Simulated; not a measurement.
# F-CC-F chair bilayer (AB) in a perpendicular field, part 2 of 2

Wanted: the out-of-plane response of the F-CC-F chair bilayer (AB). A positive field points along +c.

Plane-wave DFT, PBE-D3(BJ), built-in PAW (set soft_1); PAW set soft_1 (the session's first sound run).

So far. Step 7 (Atoms held, field -0.2 V/Å): The dipole is -0.0445 e·Å, and the gap 2.686 eV. Step 8 (Single point, field 0.35 V/Å): The dipole is 0.0780 e·Å, and the gap 2.321 eV.

## 9. Response, atoms held

This step: plane-wave DFT, PBE-D3(BJ), built-in PAW (set soft_1); response to a field along the normal, atoms held; PAW set soft_1.

The dipoles give the slope, and the difference of two potentials shows where the field is screened.

Numbers from this step:

```yaml
equivalent_conductor_thickness_p_eps_0ae: 6.897 Å
distance_between_the_outer_atoms: 9.175 Å
```

Dipole of the cell against applied field:

```
applied field (V/Å)  dipole of the cell (e·Å)
             -0.200                   -0.0445
             -0.100                   -0.0223
              0.000                   -2.7e-7
              0.100                    0.0223
              0.200                    0.0445
              0.350                    0.0780
```

Local field over the applied field, running mean. From the potentials at -0.1 and 0.1 V/Å; running mean over 2.5 Å. The local field over applied field by z:

```
z (Å)  local field over applied field
  4.5                            1.00
  5.0                           1.000
  5.5                           1.000
  6.0                           0.998
  6.5                           0.991
  7.0                           0.962
  7.5                           0.873
  8.0                           0.735
  8.5                           0.587
  9.0                           0.451
  9.5                           0.296
 10.0                           0.226
 10.5                           0.220
 11.0                           0.223
 11.5                           0.247
 12.0                           0.377
 12.5                           0.516
 13.0                           0.624
 13.5                           0.671
 14.0                           0.651
 14.5                           0.556
 15.0                           0.431
 15.5                           0.281
 16.0                           0.225
 16.5                           0.219
 17.0                           0.223
 17.5                           0.257
 18.0                           0.397
 18.5                           0.540
 19.0                           0.683
 19.5                           0.827
 20.0                           0.939
 20.5                           0.985
 21.0                           0.997
 21.5                           0.999
 22.0                           1.000
 22.5                           1.000
 23.0                           1.000
```

The induced electron density oscillates, so the rows of the table below give means over windows of 0.5 Å about each position, cut where the curve ends. Its maxima inside the range that stand out by 2 % of the span (Å: e/Å³ per V/Å): 8.49: 0.00455, 9.20: 0.00128, 10.33: 0.00438, 11.46: 0.00114, 12.17: -2.1e-4, 14.44: 0.00453, 15.14: 0.0013, 16.28: 0.00439, 17.41: 0.00116, 18.12: -1.8e-4. Its minima: 9.06: 1.8e-4, 9.77: -0.00116, 10.90: -0.00439, 12.03: -0.0013, 12.74: -0.00453, 15.00: 2.1e-4, 15.71: -0.00114, 16.84: -0.00438, 17.97: -0.00128, 18.68: -0.00455.

Electrons, planar mean, per unit field. Induced electron density against z; means over each step:

z (Å), induced electron density (e/Å³ per V/Å) and a bar from the least value:
```
      5.0    0.00000 ##############
      5.5    0.00000 ##############
      6.0    0.00000 ##############
      6.5    0.00002 ##############
      7.0    0.00013 ##############
      7.5    0.00058 ################
      8.0    0.00216 ######################
      8.5    0.00405 ##############################
      9.0    0.00113 ##################
      9.5   -0.00015 #############
     10.0    0.00081 #################
     10.5    0.00176 #####################
     11.0   -0.00281 ##
     11.5    0.00070 ################
     12.0   -0.00070 ###########
     12.5   -0.00289 ##
     13.0   -0.00321 #
     13.5   -0.00044 ############
     14.0    0.00221 #######################
     14.5    0.00390 #############################
     15.0    0.00095 #################
     15.5   -0.00039 ############
     16.0    0.00139 ###################
     16.5    0.00086 #################
     17.0   -0.00240 ####
     17.5    0.00069 ################
     18.0   -0.00071 ###########
     18.5   -0.00336 
     19.0   -0.00307 #
     19.5   -0.00093 ##########
     20.0   -0.00022 #############
     20.5   -0.00004 #############
     21.0   -0.00001 ##############
     21.5    0.00000 ##############
     22.0    0.00000 ##############
```

The smaller of the gaps on the path and on the k-mesh, counted as 0 under 0.03 eV; in a wide-gap layer a fall can come from a state in the tilted vacuum. Gap against applied field:

```
applied field (V/Å)  gap (eV)
             -0.200      2.69
             -0.100      2.91
              0.000      3.08
              0.100      2.91
              0.200      2.69
              0.350      2.32
```

By hand: between -0.1 and 0.1 V/Å the dipole changes by 0.04455 e·Å, a slope of 0.2227 e·Å²/V. A perfect conductor of thickness t has p = ε₀AEt, so t = 180.95 × 0.2227 / 5.844 = 6.90 Å (e/ε₀ = 180.95 V·Å, A in Å²).

The induced dipole is that of a conductor 6.90 Å thick.

## 10. Same geometry, cutoff 420 eV, functional LDA

This step: plane-wave DFT, LDA, built-in PAW (set soft_1); PAW set soft_1.

The geometry is kept and the functional is LDA; other changes against the main runs: SCF threshold 1.0e-10 → 1.0e-09 eV, k-mesh 24×24×1 → 12×12×1 and no dispersion term, which doesn't act on the electrons.

input.yaml

```yaml
crystal:
  lattice:
    - [2.5977039664, 0.0, 0.0]
    - [-1.2988519832, 2.2496776264, 0.0]
    - [0.0, 0.0, 27.1745846141]
  atoms:
    - { symbol: F, position: [0.6666666667, 0.3333333333, 0.331191815] }
    - { symbol: C, position: [0.6666666667, 0.3333333333, 0.3816914774] }
    - { symbol: C, position: [0.3333333333, 0.6666666667, 0.3997923801] }
    - { symbol: F, position: [0.3333333333, 0.6666666667, 0.4502808571] }
    - { symbol: F, position: [0.0, 0.0, 0.5497191429] }
    - { symbol: C, position: [0.0, 0.0, 0.6002076199] }
    - { symbol: C, position: [0.6666666667, 0.3333333333, 0.6183085226] }
    - { symbol: F, position: [0.6666666667, 0.3333333333, 0.668808185] }
kpoints:
  mp_grid: { grid: [12, 12, 1] }
hamiltonian:
  xc: lda
  pseudopotentials: { kind: paw, paw: { folder: soft_1 }, xc_functional: pbe }
scf:
  occupations: { method: fermi_dirac, width: 0.02585 }
  convergence: { dr2_threshold: 1.0e-09 }
efield:
  axis: 3
  dipole_correction: true
  ramp_position: 0.9363
  ramp_width: 0.1273
  amplitude: 0.1
output:
  write_potential: true
  write_density: true
  volumetric_format: npy
```

On the command line:

```bash
> dft run input.yaml --threads 4 --pin off --max-ram 6144MiB --backend cpu --events-out ev --progress --plain --runs-dir out
```

Run time: 3.6 s. Hardware: 4 threads of Arm Neoverse V2, shared host; peak memory 0.4 GiB.

This step gave:

- dipole along the normal: 0.02233 e·Å

The dipole is 0.0223 e·Å.

## 11. Same geometry, cutoff 420 eV, functional LDA (run 2)

The same run in the opposite field.

input.yaml: that of step 10 with these lines changed.

```diff
@@ -27,3 +27,3 @@
   ramp_width: 0.1273
-  amplitude: 0.1
+  amplitude: -0.1
 output:
```

Elapsed: 5.1 s, on 4 threads; peak memory 0.4 GiB.

The dipole is -0.0223 e·Å.

## 12. Response at this level

This step: plane-wave DFT, LDA, built-in PAW (set soft_1); response to a field along the normal, atoms held; PAW set soft_1.

The two signs of the field give the slope at this level.

This step gave:

```yaml
equivalent_conductor_thickness_p_eps_0ae: 6.914 Å
```

The induced dipole is that of a conductor 6.91 Å thick.

## 13. Same geometry, cutoff 420 eV, functional PBE

This step: plane-wave DFT, PBE, built-in PAW (set soft_1); PAW set soft_1.

The geometry is kept and the functional is PBE; other changes against the main runs: SCF threshold 1.0e-10 → 1.0e-09 eV, k-mesh 24×24×1 → 12×12×1 and no dispersion term, which doesn't act on the electrons.

input.yaml: that of step 11 with these lines changed.

```diff
@@ -17,4 +17,4 @@
 hamiltonian:
-  xc: lda
-  pseudopotentials: { kind: paw, paw: { folder: soft_1 }, xc_functional: pbe }
+  xc: pbe
+  pseudopotentials: { kind: paw, paw: { folder: soft_1 } }
 scf:
@@ -27,3 +27,3 @@
   ramp_width: 0.1273
-  amplitude: -0.1
+  amplitude: 0.1
 output:
```

It took 3.9 s on 4 threads; peak memory 0.4 GiB.

The dipole is 0.0223 e·Å.

## 14. Same geometry, cutoff 420 eV, functional PBE (run 2)

input.yaml: that of step 13 with these lines changed.

```diff
@@ -27,3 +27,3 @@
   ramp_width: 0.1273
-  amplitude: 0.1
+  amplitude: -0.1
 output:
```

The job ended after 3.3 s (4 threads; peak memory 0.41 GiB; 12 s of CPU time).

The dipole is -0.0223 e·Å.

## 15. Response at this level

This step: plane-wave DFT, PBE, built-in PAW (set soft_1); response to a field along the normal, atoms held; PAW set soft_1.

The induced dipole is that of a conductor 6.90 Å thick.

## 16. Same geometry, cutoff 500 eV, functional r2SCAN

This step: plane-wave DFT, r2SCAN, built-in PAW (set soft_1); PAW set soft_1.

The geometry is kept and the functional is r2SCAN; other changes against the main runs: SCF threshold 1.0e-10 → 1.0e-09 eV, cutoff 420 → 500, k-mesh 24×24×1 → 12×12×1 and no dispersion term, which doesn't act on the electrons.

input.yaml: that of step 14 with these lines changed.

```diff
@@ -17,3 +17,3 @@
 hamiltonian:
-  xc: pbe
+  xc: r2scan
   pseudopotentials: { kind: paw, paw: { folder: soft_1 } }
@@ -27,3 +27,3 @@
   ramp_width: 0.1273
-  amplitude: -0.1
+  amplitude: 0.1
 output:
```

Wall time 7.2 s (4 threads); peak memory 0.71 GiB.

The dipole is 0.0220 e·Å.

## 17. Same geometry, cutoff 500 eV, functional r2SCAN (run 2)

input.yaml: that of step 16 with these lines changed.

```diff
@@ -27,3 +27,3 @@
   ramp_width: 0.1273
-  amplitude: 0.1
+  amplitude: -0.1
 output:
```

The job ended after 8.6 s (4 threads; peak memory 0.71 GiB).

The dipole is -0.0220 e·Å.

## 18. Response at this level

This step: plane-wave DFT, r2SCAN, built-in PAW (set soft_1); response to a field along the normal, atoms held; PAW set soft_1.

The induced dipole is that of a conductor 6.81 Å thick.

## 19. Same geometry, cutoff 420 eV, functional HSE06

This step: plane-wave DFT, HSE06, built-in PAW (set soft_1); PAW set soft_1.

The geometry is kept and the functional is HSE06; other changes against the main runs: SCF threshold 1.0e-10 → 1.0e-09 eV, k-mesh 24×24×1 → 12×12×1 and no dispersion term, which doesn't act on the electrons.

input.yaml: that of step 17 with these lines changed.

```diff
@@ -17,3 +17,3 @@
 hamiltonian:
-  xc: r2scan
+  xc: hse06
   pseudopotentials: { kind: paw, paw: { folder: soft_1 } }
@@ -27,3 +27,3 @@
   ramp_width: 0.1273
-  amplitude: -0.1
+  amplitude: 0.1
 output:
```

Run time: 57 s. Hardware: 4 threads; peak memory 3.8 GiB; 3.5 min of CPU time.

The dipole is 0.0218 e·Å.

## 20. Same geometry, cutoff 420 eV, functional HSE06 (run 2)

input.yaml: that of step 19 with these lines changed.

```diff
@@ -27,3 +27,3 @@
   ramp_width: 0.1273
-  amplitude: 0.1
+  amplitude: -0.1
 output:
```

It took 56 s on 4 threads; peak memory 3.8 GiB.

The dipole is -0.0218 e·Å.

## 21. The series together

Times are for 4 threads of Arm Neoverse V2, shared host. Results by setting:

```
no.  functional     field  dipole along the normal (e·Å)   time  memory (GiB)
  1         lda   0.1 V/Å                        0.02233  3.6 s          0.40
  2         lda  -0.1 V/Å                       -0.02233  5.1 s          0.40
  3         pbe   0.1 V/Å                        0.02227  3.9 s          0.40
  4         pbe  -0.1 V/Å                       -0.02227  3.3 s          0.41
  5      r2scan   0.1 V/Å                        0.02200  7.2 s          0.71
  6      r2scan  -0.1 V/Å                       -0.02200  8.6 s          0.71
  7       hse06   0.1 V/Å                        0.02177   57 s           3.8
  8       hse06  -0.1 V/Å                       -0.02177   56 s           3.8
```

## 22. Response at this level

This step: plane-wave DFT, HSE06, built-in PAW (set soft_1); response to a field along the normal, atoms held; PAW set soft_1.

The induced dipole is that of a conductor 6.74 Å thick.

## 23. A changed input

This step: plane-wave DFT, PBE-D3(BJ), built-in PAW (set soft_1).

An input spoilt on purpose, to show how the run answers: it repeats the earlier run at 0.1 V/Å with efield.axis from 3 to 2, and scf.max_iter set to 100.

input.yaml, the sections that differ from step 20:

```yaml
kpoints:
  mp_grid: { grid: [24, 24, 1] }
  band_path:
    path: [[0, 0, 0], [0.5, 0, 0], [0.33333333, 0.33333333, 0], [0, 0, 0]]
    npoints: 16
hamiltonian:
  xc: pbe
  dispersion: d3bj
  pseudopotentials: { kind: paw, paw: { folder: soft_1 } }
scf:
  occupations: { method: fermi_dirac, width: 0.02585 }
  convergence: { dr2_threshold: 1.0e-10 }
  max_iter: 100
efield:
  axis: 2
  dipole_correction: true
  ramp_position: 0.9363
  ramp_width: 0.1273
  amplitude: 0.1
# crystal, output: as in step 20
```

Elapsed: 1.2 s, on 4 threads; peak memory 0.44 GiB.

The input was rejected at the start.

The program's message: “Error: efield: ion 4 (F) at fractional coordinate 0.0000 along the field axis lies inside the sawtooth ramp with 2 of the planes that the density is read on at each end, [0.8252, 0.1747] — the ramp mu …”

The fault put into the input: the field along an axis without vacuum.

## 24. What came out

```
gap without field                          : 3.08 eV
ionisation energy, upper face              : 7.70 eV
electron affinity, upper face              : 4.62 eV
equivalent conductor thickness, atoms held : 6.90 Å
equivalent conductor thickness, LDA        : 6.91 Å
equivalent conductor thickness, PBE        : 6.90 Å
equivalent conductor thickness, r2SCAN     : 6.81 Å
equivalent conductor thickness, HSE06      : 6.74 Å
```

**Reading.** The induced dipole equals that of a perfect conductor 6.90 Å thick, while the outer atoms lie 9.17 Å apart; an out-of-plane ε follows only once a thickness t is chosen, by 1 − 1/ε = 6.90 Å / t. The gap goes from 3.08 eV to 2.32 eV at 0.35 V/Å. In a field the lowest empty level of a wide-gap layer can be a state in the vacuum, whose place depends on the cell. Across the functionals the thickness runs from 6.74 to 6.91 Å; those runs use a coarser k-mesh, so they are to be compared with each other. With the field reversed the gap is 2.69 eV at -0.2 V/Å. Semilocal functionals give gaps that are too small, and excitons are not included.

[Logs are printed without paths, hosts, clocks, repeated set-up lines and the standing remarks that a program may print on its own settings, such as how far it seeks lower states.]

[Hosts, paths, dates, database ids (printed as entryN), source tags and the programs' standing remarks are cut or masked in the printed files.]

[Maps of the electrostatic potential energy from the program leave out the sawtooth potential of an applied field or a dipole correction, so their vacuum need not be flat; planar profiles and work functions include it.]
